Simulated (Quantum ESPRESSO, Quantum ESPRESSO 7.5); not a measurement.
# Li2O (antifluorite type): gap and tunnelling decay against the lattice constant

Aim: the equilibrium lattice constant of Li2O (antifluorite type), and how gap and tunnelling decay along [001] change around it.

Program: Quantum ESPRESSO 7.5. Level of theory: plane-wave DFT, PBE, GBRV ultrasoft pseudopotentials. Results are calculated unless marked as measured.

This is a report of a sequence of runs, with most program output left out.

## 1. The starting structure

It takes space group Fm-3m (No. 225, cubic). Conventional cell: a = 4.371 Å, b = 4.371 Å, c = 4.371 Å, α = 90.00°, β = 90.00°, γ = 90.00°. O has 8 Li at 1.89 Å nearest. Nearest to Li lie 4 O at 1.89 Å. Farther neighbours and most contacts between anions are not listed.

## 2. Self-consistent run, a = 4.371 Å

pwcond needs a cell whose third axis lies along the current and stands perpendicular to the other two.

a0.scf.in reads:

```
&control
  prefix = 'a0.scf'
  outdir = './out'
  pseudo_dir = './pseudo'
  calculation = 'scf'
  tprnfor = .true.
/
&system
  ibrav = 0
  nat = 6
  ntyp = 2
  ecutwfc = 40
  ecutrho = 200
  occupations = 'fixed'
  nbnd = 16
/
&electrons
  conv_thr = 1e-09
  mixing_beta = 0.6
  electron_maxstep = 120
/
ATOMIC_SPECIES
  O   15.9990  o_pbe_v1.2.uspp.F.UPF
  Li  6.9400  li_pbe_v1.4.uspp.F.UPF
CELL_PARAMETERS angstrom
  3.09076374056640 0.00000000000000 0.00000000000000
  0.00000000000000 3.09076374056640 0.00000000000000
  0.00000000000000 0.00000000000000 4.37100000000000
ATOMIC_POSITIONS crystal
  O   0.000000000000 0.000000000000 0.000000000000
  Li  0.500000000000 0.000000000000 0.250000000000
  Li  0.000000000000 0.500000000000 0.250000000000
  O   0.500000000000 0.500000000000 0.500000000000
  Li  0.500000000000 0.000000000000 0.750000000000
  Li  0.000000000000 0.500000000000 0.750000000000
K_POINTS automatic
  8 8 6 0 0 0
```

Command:

```console
$ OMP_NUM_THREADS=1 mpirun -n 2 pw.x -nk 2 -in a0.scf.in > a0.scf.out
```

It took 11 s on 2 MPI ranks of Intel Xeon Platinum 8488C (Sapphire Rapids), shared host; peak memory 0.16 GiB; 21 s of CPU time.

This step gave:

| Quantity | Value |
| --- | --- |
| free energy | -1673.2511 eV |
| valence top, on the run's zero | 4.012 eV |
| conduction bottom, on the run's zero | 9.330 eV |
| gap by band count | 5.318 eV |

## 3. Complex bands with pwcond.x, a = 4.371 Å

ikind = 0 solves one period of the crystal for all kz, real and complex, at each energy and k across. ewind and epsproj trim the two-dimensional plane-wave basis; nz1 sets the subslabs.

a0.cbs.in reads:

```
&inputcond
  outdir = './out'
  prefixl = 'a0.scf'
  band_file = 'a0.cbs'
  ikind = 0
  ewind = 4.0
  epsproj = 1e-05
  nz1 = 7
  energy0 = 7.02
  denergy = -0.27
/
3
  0.00000000 0.00000000 1.00000000
  0.50000000 0.00000000 1.00000000
  0.50000000 0.50000000 1.00000000
31
```

Command:

```console
$ OMP_NUM_THREADS=1 mpirun -n 2 pwcond.x -in a0.cbs.in > a0.cbs.out
```

Wall time 32 s (2 MPI ranks); peak memory 0.13 GiB.

This step gave:

* peak of the smallest κ at the zone centre: 0.549 Å⁻¹
* energy of the peak at the zone centre: 2.97 eV

K across = (0, 0) in the cell's reciprocal vectors; values within 0.0025 1/Å of each other count once, columns are sorted by size at each energy, a dash where no further value was kept. Im kz of the slowest decaying states against energy, zero at the highest filled level of the SCF mesh:

| energy (eV) | decay 1 (Å⁻¹) | decay 2 (Å⁻¹) | decay 3 (Å⁻¹) |
| --- | --- | --- | --- |
| -1.08 | 0.797 | 1.59 | 1.89 |
| -0.81 | 0.805 | 1.58 | 1.88 |
| -0.54 | 0.806 | 1.57 | 1.88 |
| -0.27 | 0.804 | 1.55 | 1.87 |
| 0.00 | 0.012 | 0.798 | 1.54 |
| 0.27 | 0.254 | 0.32 | 0.323 |
| 0.54 | 0.343 | 0.442 | 0.78 |
| 0.81 | 0.401 | 0.527 | 0.768 |
| 1.08 | 0.444 | 0.592 | 0.754 |
| 1.35 | 0.476 | 0.645 | 0.738 |
| 1.62 | 0.5 | 0.69 | 0.721 |
| 1.89 | 0.518 | 0.701 | 0.727 |
| 2.16 | 0.532 | 0.68 | 0.76 |
| 2.43 | 0.541 | 0.658 | 0.788 |
| 2.70 | 0.546 | 0.633 | 0.813 |
| 3.24 | 0.548 | 0.576 | 0.854 |
| 3.51 | 0.543 | 0.872 | 1.34 |
| 3.78 | 0.506 | 0.538 | 0.887 |
| 4.05 | 0.465 | 0.529 | 0.901 |
| 4.32 | 0.418 | 0.516 | 0.913 |
| 4.59 | 0.362 | 0.5 | 0.924 |
| 4.86 | 0.291 | 0.481 | 0.934 |
| 5.13 | 0.189 | 0.457 | 0.943 |
| 5.40 | 0.427 | 0.951 | 1.22 |
| 5.67 | 0.39 | 0.958 | 1.20 |
| 5.94 | 0.342 | 0.965 | 1.18 |
| 6.21 | 0.276 | 0.97 | 1.16 |
| 6.48 | 0.162 | 0.976 | 1.14 |
| 6.75 | 0.981 | 1.12 | 1.43 |
| 7.02 | 0.986 | 1.09 | 1.39 |

K across = (1/2, 0) in the cell's reciprocal vectors; values within 0.0025 1/Å of each other count once, columns are sorted by size at each energy, a dash where no further value was kept. Table of Im kz of the slowest decaying states by energy, zero at the highest filled level of the SCF mesh:

| energy (eV) | decay 1 (Å⁻¹) | decay 2 (Å⁻¹) | decay 3 (Å⁻¹) |
| --- | --- | --- | --- |
| -1.08 | 0.947 | 1.60 | 2.08 |
| -0.81 | 0.76 | 0.764 | 1.59 |
| -0.54 | 0.028 | 0.046 | 0.082 |
| -0.27 | 0.307 | 0.31 | 0.766 |
| 0.00 | 0.423 | 0.9 | - |
| 0.27 | 0.507 | 0.973 | - |
| 0.54 | 0.575 | 1.02 | - |
| 0.81 | 0.633 | 1.05 | - |
| 1.08 | 0.684 | 1.08 | 1.5 |
| 1.35 | 0.731 | 1.09 | 1.49 |
| 1.62 | 0.774 | 1.11 | - |
| 1.89 | 0.816 | 1.11 | 1.45 |
| 2.16 | 0.857 | 1.12 | 1.43 |
| 2.43 | 0.898 | 1.12 | 1.41 |
| 2.70 | 0.939 | 0.942 | 1.12 |
| 3.24 | 1.03 | 1.03 | 1.12 |
| 3.51 | 1.08 | 1.08 | 1.12 |
| 3.78 | 1.11 | 1.13 | 1.14 |
| 4.05 | 1.11 | 1.18 | 1.18 |
| 4.32 | 1.10 | 1.12 | 1.12 |
| 4.59 | 1.06 | 1.06 | 1.09 |
| 4.86 | 1.01 | 1.01 | 1.08 |
| 5.13 | 0.956 | 0.959 | 1.07 |
| 5.40 | 0.907 | 0.91 | 1.06 |
| 5.67 | 0.86 | 1.05 | 1.35 |
| 5.94 | 0.815 | 1.03 | 1.33 |
| 6.21 | 0.77 | 1.02 | 1.31 |
| 6.48 | 0.725 | 1.01 | 1.29 |
| 6.75 | 0.679 | 0.992 | 1.26 |
| 7.02 | 0.632 | 0.976 | 1.24 |

K across = (1/2, 1/2) in the cell's reciprocal vectors; values within 0.0025 1/Å of each other count once, columns are sorted by size at each energy, a dash where no further value was kept. Im kz of the slowest decaying states against energy, zero at the highest filled level of the SCF mesh:

| energy (eV) | decay 1 (Å⁻¹) | decay 2 (Å⁻¹) | decay 3 (Å⁻¹) |
| --- | --- | --- | --- |
| -1.08 | 0.371 | 1.19 | 2.48 |
| -0.81 | 0.417 | 1.26 | 2.46 |
| -0.54 | 0.449 | 1.31 | 2.45 |
| -0.27 | 0.471 | 1.35 | 2.43 |
| 0.00 | 0.487 | 1.38 | 2.42 |
| 0.27 | 0.498 | 1.40 | 2.4 |
| 0.54 | 0.504 | 1.42 | 2.38 |
| 0.81 | 0.507 | 1.44 | 2.37 |
| 1.08 | 0.508 | 1.45 | 2.35 |
| 1.35 | 0.505 | 1.46 | 2.33 |
| 1.62 | 0.5 | 1.47 | 2.31 |
| 1.89 | 0.493 | 1.47 | 2.30 |
| 2.16 | 0.484 | 1.48 | 2.28 |
| 2.43 | 0.472 | 1.48 | 2.26 |
| 2.70 | 0.458 | 1.49 | 2.24 |
| 2.97 | 0.442 | 1.49 | 2.23 |
| 3.24 | 0.423 | 1.49 | 2.21 |
| 3.51 | 0.401 | 1.49 | 2.19 |
| 3.78 | 0.375 | 1.49 | 2.17 |
| 4.05 | 0.346 | 1.49 | 2.15 |
| 4.32 | 0.312 | 1.49 | 2.13 |
| 4.59 | 0.27 | 1.48 | 2.11 |
| 4.86 | 0.218 | 1.48 | 2.09 |
| 5.13 | 0.141 | 1.48 | 2.07 |
| 5.40 | 1.47 | 2.05 | 2.37 |
| 5.67 | 1.47 | 2.03 | 2.35 |
| 5.94 | 1.46 | 2.01 | 2.34 |
| 6.21 | 1.46 | 1.99 | 2.32 |
| 6.48 | 1.45 | 1.97 | 2.31 |
| 6.75 | 1.45 | 1.95 | 2.29 |
| 7.02 | 1.44 | 1.92 | 2.28 |

## 4. SCF with pw.x, a = 4.511 Å

a1.scf.in, as its differences from the input of step 2:

```diff
@@ -1,3 +1,3 @@
 &control
-  prefix = 'a0.scf'
+  prefix = 'a1.scf'
   outdir = './out'
@@ -25,5 +25,5 @@
 CELL_PARAMETERS angstrom
-  3.09076374056640 0.00000000000000 0.00000000000000
-  0.00000000000000 3.09076374056640 0.00000000000000
-  0.00000000000000 0.00000000000000 4.37100000000000
+  3.18975868993252 0.00000000000000 0.00000000000000
+  0.00000000000000 3.18975868993252 0.00000000000000
+  0.00000000000000 0.00000000000000 4.51100000000000
 ATOMIC_POSITIONS crystal
```

Command:

```console
$ OMP_NUM_THREADS=1 mpirun -n 2 pw.x -nk 2 -in a1.scf.in > a1.scf.out
```

The job ended after 8.9 s (2 MPI ranks; peak memory 0.16 GiB; 18 s of CPU time).

Read from the output:

- free energy: -1673.5748 eV
- valence top, on the run's zero: 3.284 eV
- conduction bottom, on the run's zero: 8.425 eV
- gap by band count: 5.141 eV

## 5. Complex bands with pwcond.x, a = 4.511 Å

a1.cbs.in, as its differences from the input of step 3:

```diff
@@ -2,4 +2,4 @@
   outdir = './out'
-  prefixl = 'a0.scf'
-  band_file = 'a0.cbs'
+  prefixl = 'a1.scf'
+  band_file = 'a1.cbs'
   ikind = 0
```

Command:

```console
$ OMP_NUM_THREADS=1 mpirun -n 2 pwcond.x -in a1.cbs.in > a1.cbs.out
```

It took 36 s on 2 MPI ranks; peak memory 0.14 GiB; 71 s of CPU time.

Read from the output:

| Property | Result |
| --- | --- |
| peak of the smallest κ at the zone centre | 0.508 Å⁻¹ |
| energy of the peak at the zone centre | 2.7 eV |

K across = (0, 0) in the cell's reciprocal vectors; values within 0.0025 1/Å of each other count once, columns are sorted by size at each energy, a dash where no further value was kept. Table of Im kz of the slowest decaying states by energy, zero at the highest filled level of the SCF mesh:

| energy (eV) | decay 1 (Å⁻¹) | decay 2 (Å⁻¹) | decay 3 (Å⁻¹) |
| --- | --- | --- | --- |
| -1.08 | 0.782 | 1.59 | 1.88 |
| -0.81 | 0.791 | 1.57 | 1.88 |
| -0.54 | 0.794 | 1.56 | 1.87 |
| -0.27 | 0.792 | 1.55 | 1.86 |
| 0.00 | 0.016 | 0.787 | 1.53 |
| 0.27 | 0.247 | 0.333 | 0.78 |
| 0.54 | 0.332 | 0.456 | 0.77 |
| 0.81 | 0.387 | 0.542 | 0.758 |
| 1.08 | 0.426 | 0.608 | 0.744 |
| 1.35 | 0.455 | 0.661 | 0.728 |
| 1.62 | 0.476 | 0.705 | 0.71 |
| 1.89 | 0.491 | 0.691 | 0.743 |
| 2.16 | 0.5 | 0.67 | 0.775 |
| 2.43 | 0.506 | 0.646 | 0.803 |
| 2.70 | 0.508 | 0.621 | 0.828 |
| 2.97 | 0.505 | 0.593 | 0.85 |
| 3.24 | 0.5 | 0.561 | 0.869 |
| 3.51 | 0.491 | 0.527 | 0.887 |
| 3.78 | 0.478 | 0.488 | 0.902 |
| 4.05 | 0.443 | 0.461 | 0.917 |
| 4.32 | 0.391 | 0.439 | 0.929 |
| 4.59 | 0.325 | 0.412 | 0.941 |
| 4.86 | 0.237 | 0.378 | 0.951 |
| 5.13 | 0.047 | 0.333 | 0.961 |
| 5.40 | 0.272 | 0.97 | 1.20 |
| 5.67 | 0.171 | 0.979 | 1.18 |
| 5.94 | 0.987 | 1.16 | 1.42 |
| 6.21 | 0.996 | 1.14 | 1.39 |
| 6.48 | 1.00 | 1.11 | 1.35 |
| 6.75 | 0.17 | 1.01 | 1.09 |
| 7.02 | 0.253 | 1.03 | 1.07 |

## 6. Self-consistent run, a = 4.65 Å

a2.scf.in, as its differences from the input of step 4:

```diff
@@ -1,3 +1,3 @@
 &control
-  prefix = 'a1.scf'
+  prefix = 'a2.scf'
   outdir = './out'
@@ -25,5 +25,5 @@
 CELL_PARAMETERS angstrom
-  3.18975868993252 0.00000000000000 0.00000000000000
-  0.00000000000000 3.18975868993252 0.00000000000000
-  0.00000000000000 0.00000000000000 4.51100000000000
+  3.28804653251745 0.00000000000000 0.00000000000000
+  0.00000000000000 3.28804653251745 0.00000000000000
+  0.00000000000000 0.00000000000000 4.65000000000000
 ATOMIC_POSITIONS crystal
```

Command:

```console
$ OMP_NUM_THREADS=1 mpirun -n 2 pw.x -nk 2 -in a2.scf.in > a2.scf.out
```

Elapsed: 9.4 s, on 2 MPI ranks; peak memory 0.17 GiB.

Numbers from this step:

| Quantity | Value |
| --- | --- |
| free energy | -1673.6463 eV |
| valence top, on the run's zero | 2.654 eV |
| conduction bottom, on the run's zero | 7.616 eV |
| gap by band count | 4.962 eV |

The run needed 11 iterations to bring the estimated error under 1e-09 Ry.

## 7. Complex bands with pwcond.x, a = 4.65 Å

a2.cbs.in, as its differences from the input of step 5:

```diff
@@ -2,4 +2,4 @@
   outdir = './out'
-  prefixl = 'a1.scf'
-  band_file = 'a1.cbs'
+  prefixl = 'a2.scf'
+  band_file = 'a2.cbs'
   ikind = 0
```

Command:

```console
$ OMP_NUM_THREADS=1 mpirun -n 2 pwcond.x -in a2.cbs.in > a2.cbs.out
```

Wall time 36 s (2 MPI ranks); peak memory 0.13 GiB.

Read from the output:

| Property | Result |
| --- | --- |
| peak of the smallest κ at the zone centre | 0.469 Å⁻¹ |
| energy of the peak at the zone centre | 2.43 eV |

K across = (0, 0) in the cell's reciprocal vectors; values within 0.0025 1/Å of each other count once, columns are sorted by size at each energy, a dash where no further value was kept. The Im kz of the slowest decaying states by energy, zero at the highest filled level of the SCF mesh:

| energy (eV) | decay 1 (Å⁻¹) | decay 2 (Å⁻¹) | decay 3 (Å⁻¹) |
| --- | --- | --- | --- |
| -1.08 | 0.765 | 1.58 | 1.87 |
| -0.81 | 0.777 | 1.57 | 1.87 |
| -0.54 | 0.781 | 1.56 | 1.86 |
| -0.27 | 0.78 | 1.54 | 1.85 |
| 0.00 | 0.022 | 0.776 | 1.53 |
| 0.27 | 0.241 | 0.343 | 0.769 |
| 0.54 | 0.321 | 0.468 | 0.759 |
| 0.81 | 0.373 | 0.555 | 0.747 |
| 1.08 | 0.409 | 0.621 | 0.733 |
| 1.35 | 0.434 | 0.674 | 0.717 |
| 1.62 | 0.451 | 0.7 | 0.719 |
| 1.89 | 0.462 | 0.68 | 0.756 |
| 2.16 | 0.468 | 0.658 | 0.789 |
| 2.43 | 0.469 | 0.635 | 0.817 |
| 2.70 | 0.465 | 0.608 | 0.842 |
| 2.97 | 0.458 | 0.579 | 0.864 |
| 3.24 | 0.446 | 0.547 | 0.883 |
| 3.51 | 0.429 | 0.51 | 0.901 |
| 3.78 | 0.407 | 0.468 | 0.917 |
| 4.05 | 0.378 | 0.419 | 0.932 |
| 4.32 | 0.341 | 0.358 | 0.945 |
| 4.59 | 0.279 | 0.29 | 0.958 |
| 4.86 | 0.15 | 0.216 | 0.97 |
| 5.13 | 0.033 | 0.982 | 1.20 |
| 5.40 | 0.993 | 1.18 | 1.40 |
| 5.67 | 1.01 | 1.16 | 1.36 |
| 5.94 | 1.02 | 1.13 | 1.32 |
| 6.21 | 0.171 | 1.04 | 1.11 |
| 6.48 | 0.255 | 1.06 | 1.09 |
| 6.75 | 0.307 | 1.06 | 1.12 |
| 7.02 | 0.345 | 1.04 | 1.11 |

K across = (1/2, 0) in the cell's reciprocal vectors; values within 0.0025 1/Å of each other count once, columns are sorted by size at each energy, a dash where no further value was kept. The Im kz of the slowest decaying states by energy, zero at the highest filled level of the SCF mesh:

| energy (eV) | decay 1 (Å⁻¹) | decay 2 (Å⁻¹) | decay 3 (Å⁻¹) |
| --- | --- | --- | --- |
| -1.08 | 1.00 | 1.01 | 1.64 |
| -0.81 | 0.868 | 0.876 | 1.63 |
| -0.54 | 0.553 | 0.582 | 1.62 |
| -0.27 | 0.241 | 0.245 | 0.666 |
| 0.00 | 0.382 | 0.385 | 0.857 |
| 0.27 | 0.476 | 0.479 | 0.943 |
| 0.54 | 0.549 | 0.552 | 0.995 |
| 0.81 | 0.611 | 1.03 | 1.03 |
| 1.08 | 0.665 | 0.668 | 1.05 |
| 1.35 | 0.715 | 1.07 | - |
| 1.62 | 0.761 | 0.764 | 1.08 |
| 1.89 | 0.806 | 0.809 | 1.09 |
| 2.16 | 0.852 | 0.855 | 1.09 |
| 2.43 | 0.899 | 0.902 | 1.09 |
| 2.70 | 0.949 | 0.953 | 1.09 |
| 3.24 | 1.06 | 1.07 | 1.09 |
| 3.51 | 1.08 | 1.12 | 1.13 |
| 3.78 | 1.08 | 1.09 | 1.10 |
| 4.05 | 1.02 | 1.03 | 1.07 |
| 4.32 | 0.957 | 0.961 | 1.06 |
| 4.59 | 0.898 | 0.902 | 1.05 |
| 4.86 | 0.845 | 0.848 | 1.04 |
| 5.13 | 0.794 | 0.797 | 1.02 |
| 5.40 | 0.745 | 0.748 | 1.01 |
| 5.67 | 0.697 | 0.998 | - |
| 5.94 | 0.647 | 0.65 | 0.983 |
| 6.21 | 0.596 | 0.967 | 1.25 |
| 6.48 | 0.541 | 0.95 | 1.22 |
| 6.75 | 0.481 | 0.932 | 1.2 |
| 7.02 | 0.413 | 0.913 | 1.18 |

K across = (1/2, 1/2) in the cell's reciprocal vectors; values within 0.0025 1/Å of each other count once, columns are sorted by size at each energy, a dash where no further value was kept. Table of Im kz of the slowest decaying states by energy, zero at the highest filled level of the SCF mesh:

| energy (eV) | decay 1 (Å⁻¹) | decay 2 (Å⁻¹) | decay 3 (Å⁻¹) |
| --- | --- | --- | --- |
| -1.08 | 0.287 | 0.844 | - |
| -0.81 | 0.371 | 1.19 | 2.35 |
| -0.54 | 0.42 | 1.25 | 2.33 |
| -0.27 | 0.452 | 1.30 | 2.31 |
| 0.00 | 0.473 | 1.33 | 2.30 |
| 0.27 | 0.488 | 1.36 | 2.28 |
| 0.54 | 0.496 | 1.38 | 2.26 |
| 0.81 | 0.5 | 1.39 | 2.24 |
| 1.08 | 0.501 | 1.40 | 2.23 |
| 1.35 | 0.498 | 1.41 | 2.21 |
| 1.62 | 0.493 | 1.42 | 2.19 |
| 1.89 | 0.484 | 1.43 | 2.17 |
| 2.16 | 0.473 | 1.43 | 2.15 |
| 2.43 | 0.459 | 1.43 | 2.13 |
| 2.70 | 0.443 | 1.43 | 2.12 |
| 2.97 | 0.424 | 1.43 | 2.10 |
| 3.24 | 0.401 | 1.43 | 2.08 |
| 3.51 | 0.375 | 1.43 | 2.06 |
| 3.78 | 0.344 | 1.43 | 2.04 |
| 4.05 | 0.307 | 1.43 | 2.02 |
| 4.32 | 0.262 | 1.42 | 2.00 |
| 4.59 | 0.202 | 1.42 | 1.98 |
| 4.86 | 0.108 | 1.41 | 1.96 |
| 5.13 | 1.41 | 1.94 | 2.23 |
| 5.40 | 1.4 | 1.92 | 2.21 |
| 5.67 | 1.39 | 1.90 | 2.19 |
| 5.94 | 1.39 | 1.88 | 2.18 |
| 6.21 | 1.38 | 1.85 | 2.16 |
| 6.48 | 1.37 | 1.83 | 2.15 |
| 6.75 | 1.36 | 1.81 | 2.13 |
| 7.02 | 1.34 | 1.79 | 2.11 |

## 8. Self-consistent run, a = 4.79 Å

a3.scf.in, as its differences from the input of step 6:

```diff
@@ -1,3 +1,3 @@
 &control
-  prefix = 'a2.scf'
+  prefix = 'a3.scf'
   outdir = './out'
@@ -25,5 +25,5 @@
 CELL_PARAMETERS angstrom
-  3.28804653251745 0.00000000000000 0.00000000000000
-  0.00000000000000 3.28804653251745 0.00000000000000
-  0.00000000000000 0.00000000000000 4.65000000000000
+  3.38704148188356 0.00000000000000 0.00000000000000
+  0.00000000000000 3.38704148188356 0.00000000000000
+  0.00000000000000 0.00000000000000 4.79000000000000
 ATOMIC_POSITIONS crystal
```

Command:

```console
$ OMP_NUM_THREADS=1 mpirun -n 2 pw.x -nk 2 -in a3.scf.in > a3.scf.out
```

The job ended after 12 s (2 MPI ranks; peak memory 0.18 GiB).

This step gave:

```
free energy                          : -1673.5245 eV
valence top, on the run's zero       : 2.100 eV
conduction bottom, on the run's zero : 6.621 eV
gap by band count                    : 4.521 eV
```

## 9. Complex band structure, a = 4.79 Å

a3.cbs.in, as its differences from the input of step 7:

```diff
@@ -2,4 +2,4 @@
   outdir = './out'
-  prefixl = 'a2.scf'
-  band_file = 'a2.cbs'
+  prefixl = 'a3.scf'
+  band_file = 'a3.cbs'
   ikind = 0
```

Command:

```console
$ OMP_NUM_THREADS=1 mpirun -n 2 pwcond.x -in a3.cbs.in > a3.cbs.out
```

It took 43 s on 2 MPI ranks; peak memory 0.14 GiB.

Read from the output:

```
peak of the smallest κ at the zone centre : 0.432 Å⁻¹
energy of the peak at the zone centre     : 1.89 eV
```

(Part 1 of 2 ends here.)

[Logs are printed without paths, hosts, clocks, repeated set-up lines and the standing remarks that a program may print on its own settings, such as how far it seeks lower states.]

[Hosts, paths, dates, database ids (printed as entryN), source tags and the programs' standing remarks are cut or masked in the printed files.]

[Maps of the electrostatic potential energy from the unnamed code leave out the sawtooth potential of an applied field or a dipole correction, so their vacuum need not be flat; planar profiles and work functions include it.]
